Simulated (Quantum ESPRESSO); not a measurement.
**C (Diamond): zone-centre phonons**

Aim: the zone-centre modes of C (Diamond).

Calculated with Quantum ESPRESSO 7.5; DFT LDA, scalar-relativistic, plane waves, PseudoDojo norm-conserving pseudopotentials.

## (1) The structure

It takes space group Fd-3m (No. 227, cubic). Conventional cell: a = 3.567 Å, b = 3.567 Å, c = 3.567 Å, α = 90.00°, β = 90.00°, γ = 90.00°. Nearest to C lie 4 C at 1.54 Å.

## (2) A first look

A cheap run with smearing and empty bands tells whether the crystal has a gap, which decides between fixed occupations and smearing later on.

Contents of probe.in:

```
&control
   calculation = 'scf'
   prefix = 'x'
   outdir = './tmp'
   pseudo_dir = './pseudo'
   tprnfor = .true.
   tstress = .true.
   verbosity = 'high'
/
&system
   ibrav = 0
   nat = 2
   ntyp = 1
   ecutwfc = 90.0
   occupations = 'smearing'
   smearing = 'gaussian'
   degauss = 0.01
/
&electrons
   conv_thr = 1.0d-07
   mixing_beta = 0.7
   electron_maxstep = 100
/
ATOMIC_SPECIES
 C      12.0110  C.upf
CELL_PARAMETERS angstrom
    -1.783370000    0.000000000    1.783370000
     0.000000000    1.783370000    1.783370000
    -1.783370000    1.783370000    0.000000000
ATOMIC_POSITIONS crystal
 C      0.500000000   0.500000000   0.500000000
 C      0.250000000   0.250000000   0.250000000
K_POINTS automatic
 8 8 8 0 0 0
```

The run is started by

```bash
$ OMP_NUM_THREADS=1 mpirun -n 4 pw.x -nk 4 -in probe.in > probe.out
```

The program printed:

```text
[banners, grids, parts of the stress and lines that vanish by symmetry left out]
Program PWSCF v.7.5
     Message from routine setup:
     using ibrav=0 with symmetry is DISCOURAGED, use correct ibrav instead
[...]
kinetic-energy cutoff     =      90.0000  Ry
     charge density cutoff     =     360.0000  Ry
     scf convergence threshold =      1.0E-07
[...]
Exchange-correlation= SLA  PW   NOGX NOGC
                           (   1   4   0   0   0   0   0)
[...]
48 Sym. Ops., with inversion, found (24 have fractional translation)
[...]
(     0          1          0      )
                  (     0          0          1      )
[...]
(  0.0000000  1.0000000  0.0000000 )
                  ( -0.0000000 -0.0000000  1.0000000 )
[...]
(     1          0         -1      )
[...]
(     0          1         -1      )       (  0.2500000 )
                  (     0          1          0      )       (  0.2500000 )
[...]
( -1.0000000  0.0000000  0.0000000 )       (  0.3535534 )
                  (  0.0000000  1.0000000 -0.0000000 )       (  0.3535534 )
[...]
number of k points=    29  Gaussian smearing, width (Ry)=  0.0100
[...]
End of self-consistent calculation
[...]
the Fermi energy is    15.8429 ev
!    total energy              =     -24.12855812 Ry
[...]
convergence has been achieved in   5 iterations
[...]
atom    1 type  1   force =     0.00000000    0.00000000    0.00000000
     atom    2 type  1   force =     0.00000000    0.00000000   -0.00000000
[...]
Total force =     0.000000     Total SCF correction =     0.000000
[...]
total   stress  (Ry/bohr**3)                   (kbar)     P=     -109.68
[...]
XML data file, charge density, pseudopotentials, collected wavefunctions

   JOB DONE.
```

Run time: 1.2 s. Hardware: 4 MPI ranks of Arm Neoverse V2, shared host.

This step gave:

```
volume per atom   : 5.672 Å³
pressure          : -10.97 GPa
gap on the k-mesh : 4.141 eV
```

A gap of 4.1 eV opens on this mesh, so the crystal is taken as an insulator; the start stands at -11 GPa.

## (3) Relaxing the cell and atoms

The relaxation runs at a cutoff a fifth above that of the response, since stress converges more slowly with the basis than frequencies do. Forces and stress are brought to rest with tight thresholds.

Contents of relax.in:

```
&control
   calculation = 'vc-relax'
   prefix = 'x'
   outdir = './tmp'
   pseudo_dir = './pseudo'
   tprnfor = .true.
   tstress = .true.
   forc_conv_thr = 2.0d-05
   etot_conv_thr = 1.0d-07
   nstep = 40
/
&system
   ibrav = 0
   nat = 2
   ntyp = 1
   ecutwfc = 108
   occupations = 'fixed'
   nbnd = 6
/
&electrons
   conv_thr = 1.0d-11
   mixing_beta = 0.7
   electron_maxstep = 100
/
&ions
/
&cell
   press_conv_thr = 0.2
/
ATOMIC_SPECIES
 C      12.0110  C.upf
CELL_PARAMETERS angstrom
    -1.783370000    0.000000000    1.783370000
     0.000000000    1.783370000    1.783370000
    -1.783370000    1.783370000    0.000000000
ATOMIC_POSITIONS crystal
 C      0.500000000   0.500000000   0.500000000
 C      0.250000000   0.250000000   0.250000000
K_POINTS automatic
 12 12 12 0 0 0
```

The run is started by

```bash
$ OMP_NUM_THREADS=1 mpirun -n 4 pw.x -nk 4 -in relax.in > relax.out
```

The program printed:

```text
[banners, grids, parts of the stress and lines that vanish by symmetry left out]
[banner, memory and clock lines left out]
Program PWSCF v.7.5

[...]
kinetic-energy cutoff     =     108.0000  Ry
     charge density cutoff     =     432.0000  Ry
     scf convergence threshold =      1.0E-11
[...]
energy convergence thresh.=      1.0E-07
     force convergence thresh. =      2.0E-05
     press convergence thresh. =      2.0E-01
     Exchange-correlation= SLA  PW   NOGX NOGC
                           (   1   4   0   0   0   0   0)
[...]
48 Sym. Ops., with inversion, found (24 have fractional translation)
[...]
number of k points=    72
[...]
End of self-consistent calculation
[...]
highest occupied, lowest unoccupied level (ev):    13.1280   17.2893
!    total energy              =     -24.12862545 Ry
[...]
convergence has been achieved in   9 iterations
[...]
atom    1 type  1   force =     0.00000000   -0.00000000    0.00000000
     atom    2 type  1   force =    -0.00000000    0.00000000   -0.00000000
     Total force =     0.000000     Total SCF correction =     0.000000
[...]
total   stress  (Ry/bohr**3)                   (kbar)     P=     -109.94
[...]
number of bfgs steps    =   0
[...]
CELL_PARAMETERS (angstrom)
[...]
ATOMIC_POSITIONS (crystal)
C                0.5000000000        0.5000000000        0.5000000000
C                0.2500000000        0.2500000000        0.2500000000
[...]
New effective cutoffs (rho, wfc):  443.98  112.15
[...]
End of self-consistent calculation
[...]
highest occupied, lowest unoccupied level (ev):    14.1724   18.4812
!    total energy              =     -24.12811857 Ry
[...]
convergence has been achieved in   6 iterations
[...]
atom    1 type  1   force =     0.00000000   -0.00000000    0.00000000
     atom    2 type  1   force =    -0.00000000    0.00000000   -0.00000000
     Total force =     0.000000     Total SCF correction =     0.000000
[...]
total   stress  (Ry/bohr**3)                   (kbar)     P=      157.01
[...]
number of bfgs steps    =   1
[...]
CELL_PARAMETERS (angstrom)
[...]
ATOMIC_POSITIONS (crystal)
C                0.5000000000        0.5000000000        0.5000000000
C                0.2500000000        0.2500000000        0.2500000000
[...]
New effective cutoffs (rho, wfc):  434.53  109.76
[...]
End of self-consistent calculation
[...]
highest occupied, lowest unoccupied level (ev):    13.5708   17.7948
!    total energy              =     -24.12933750 Ry
[...]
convergence has been achieved in   5 iterations
[...]
atom    1 type  1   force =    -0.00000000   -0.00000000    0.00000000
     atom    2 type  1   force =     0.00000000    0.00000000    0.00000000
     Total force =     0.000000     Total SCF correction =     0.000000
[...]
total   stress  (Ry/bohr**3)                   (kbar)     P=       -2.00
[...]
number of bfgs steps    =   1
[...]
CELL_PARAMETERS (angstrom)
[...]
ATOMIC_POSITIONS (crystal)
[...]
New effective cutoffs (rho, wfc):  434.66  109.79
[...]
End of self-consistent calculation
[...]
highest occupied, lowest unoccupied level (ev):    13.5790   17.8041
!    total energy              =     -24.12933772 Ry
[...]
convergence has been achieved in   5 iterations
[...]
atom    1 type  1   force =     0.00000000   -0.00000000    0.00000000
     atom    2 type  1   force =     0.00000000   -0.00000000    0.00000000
     Total force =     0.000000     Total SCF correction =     0.000000
[...]
total   stress  (Ry/bohr**3)                   (kbar)     P=        0.07
[...]
number of bfgs steps    =   2
[...]
small trust_radius: resetting bfgs history
[...]
CELL_PARAMETERS (angstrom)
[...]
ATOMIC_POSITIONS (crystal)
[...]
New effective cutoffs (rho, wfc):  434.65  109.79
[...]
End of self-consistent calculation
[...]
highest occupied, lowest unoccupied level (ev):    13.5783   17.8033
!    total energy              =     -24.12933772 Ry
[...]
convergence has been achieved in   3 iterations
[...]
atom    1 type  1   force =     0.00000000    0.00000000    0.00000000
     atom    2 type  1   force =    -0.00000000   -0.00000000    0.00000000
     Total force =     0.000000     Total SCF correction =     0.000000
[...]
total   stress  (Ry/bohr**3)                   (kbar)     P=       -0.10
[...]
bfgs converged in   5 scf cycles and   3 bfgs steps
[...]
End of BFGS Geometry Optimization
     Final enthalpy           =     -24.1293377166 Ry
     File ./tmp/x.bfgs deleted, as requested
[...]
CELL_PARAMETERS (angstrom)
[...]
ATOMIC_POSITIONS (crystal)
C                0.5000000000        0.5000000000        0.5000000000
C                0.2500000000        0.2500000000        0.2500000000
[...]
Final scf calculation at the relaxed structure.
[...]
kinetic-energy cutoff     =     108.0000  Ry
     charge density cutoff     =     432.0000  Ry
     scf convergence threshold =      1.0E-13
[...]
press convergence thresh. =      2.0E-01
     Exchange-correlation= SLA  PW   NOGX NOGC
                           (   1   4   0   0   0   0   0)
[...]
48 Sym. Ops., with inversion, found (24 have fractional translation)
[...]
number of k points=    72
[...]
c_bands:  1 eigenvalues not converged
     c_bands:  1 eigenvalues not converged
     c_bands:  1 eigenvalues not converged
     c_bands:  2 eigenvalues not converged
[...]
c_bands:  1 eigenvalues not converged
     c_bands:  1 eigenvalues not converged
[...]
End of self-consistent calculation
[...]
highest occupied, lowest unoccupied level (ev):    13.5783   17.8033
!    total energy              =     -24.12933601 Ry
[...]
convergence has been achieved in   9 iterations
[...]
atom    1 type  1   force =    -0.00000000    0.00000000    0.00000000
     atom    2 type  1   force =    -0.00000000    0.00000000    0.00000000
     Total force =     0.000000     Total SCF correction =     0.000000
[...]
total   stress  (Ry/bohr**3)                   (kbar)     P=       -0.10
[...]
XML data file, charge density, pseudopotentials, collected wavefunctions
```

Wall time 7.8 s (4 MPI ranks); 31 s of CPU time.

Relaxation path:

```tsv
step	energy less that of the first step (eV)	largest force (eV/Å)	pressure (GPa)	volume (Å³)
1	0.0000	0.0000	-10.99	11.34
2	0.0069	0.0000	15.70	10.72
3	-0.0097	0.0000	-0.20	11.07
4	-0.0097	0.0000	0.01	11.07
5	-0.0097	0.0000	-0.01	11.07
6	-0.0097	0.0000	-0.01	11.07
```

```tsv
conventional cell, symmetrised	before	after	change
a (Å)	3.567	3.537	-0.8 %
b (Å)	3.567	3.537	-0.8 %
c (Å)	3.567	3.537	-0.8 %
volume (Å³/atom)	5.67	5.53	-2.4 %
```

Final coordinates:

```
CELL_PARAMETERS angstrom
-1.76874 0.00000 1.76874
0.00000 1.76874 1.76874
-1.76874 1.76874 0.00000
ATOMIC_POSITIONS crystal
C 0.50000 0.50000 0.50000
C 0.25000 0.25000 0.25000
```

The last row of the table of steps is pw.x's closing run on a basis chosen anew for the final cell, so its energy can jump.

Numbers from this step:

```yaml
volume_per_atom: 5.533 Å³
pressure: -0.01 GPa
gap_on_the_k_mesh: 4.225 eV
```

The volume changes by -2.4 % from the cell with which this run began.

## (4) Ground state

Perturbation theory inherits every error of the wavefunctions, so the threshold is set near the limit of the arithmetic. With a gap, occupations are fixed, which also allows the response to an electric field.

Contents of scf.in:

```
&control
   calculation = 'scf'
   prefix = 'x'
   outdir = './tmp'
   pseudo_dir = './pseudo'
   tprnfor = .true.
   tstress = .true.
/
&system
   ibrav = 0
   nat = 2
   ntyp = 1
   ecutwfc = 90.0
   occupations = 'fixed'
   nbnd = 6
/
&electrons
   conv_thr = 1.0d-12
   mixing_beta = 0.7
   electron_maxstep = 100
/
ATOMIC_SPECIES
 C      12.0110  C.upf
CELL_PARAMETERS angstrom
    -1.768742718    0.000000000    1.768742718
     0.000000000    1.768742718    1.768742718
    -1.768742718    1.768742718    0.000000000
ATOMIC_POSITIONS crystal
 C      0.500000000   0.500000000   0.500000000
 C      0.250000000   0.250000000   0.250000000
K_POINTS automatic
 12 12 12 0 0 0
```

The run is started by

```bash
$ OMP_NUM_THREADS=1 mpirun -n 4 pw.x -nk 4 -in scf.in > scf.out
```

The program printed:

```text
[banners, grids, parts of the stress and lines that vanish by symmetry left out]
[banner, memory and clock lines left out]
Program PWSCF v.7.5

[...]
kinetic-energy cutoff     =      90.0000  Ry
     charge density cutoff     =     360.0000  Ry
     scf convergence threshold =      1.0E-12
[...]
Exchange-correlation= SLA  PW   NOGX NOGC
                           (   1   4   0   0   0   0   0)
[...]
48 Sym. Ops., with inversion, found (24 have fractional translation)
[...]
number of k points=    72
[...]
End of self-consistent calculation
[...]
highest occupied, lowest unoccupied level (ev):    13.5783   17.8034
!    total energy              =     -24.12932605 Ry
[...]
convergence has been achieved in  11 iterations
[...]
atom    1 type  1   force =     0.00000000    0.00000000    0.00000000
     atom    2 type  1   force =     0.00000000    0.00000000    0.00000000
     Total force =     0.000000     Total SCF correction =     0.000000
[...]
total   stress  (Ry/bohr**3)                   (kbar)     P=       -0.18
[...]
XML data file, charge density, pseudopotentials, collected wavefunctions
```

Run time: 2.3 s. Hardware: 4 MPI ranks.

Read from the output:

```yaml
pressure: -0.018 GPa
```

The cell stands at -0.018 GPa, close enough for phonons.

(Part 1 of 4 ends here.)

[Host names and launcher messages were left out of these logs when they were recorded.]

[Logs are printed without paths, hosts, clocks, repeated set-up lines and the standing remarks that a program may print on its own settings, such as how far it seeks lower states.]

[Hosts, paths, dates, database ids (printed as entryN), source tags and the programs' standing remarks are cut or masked in the printed files.]
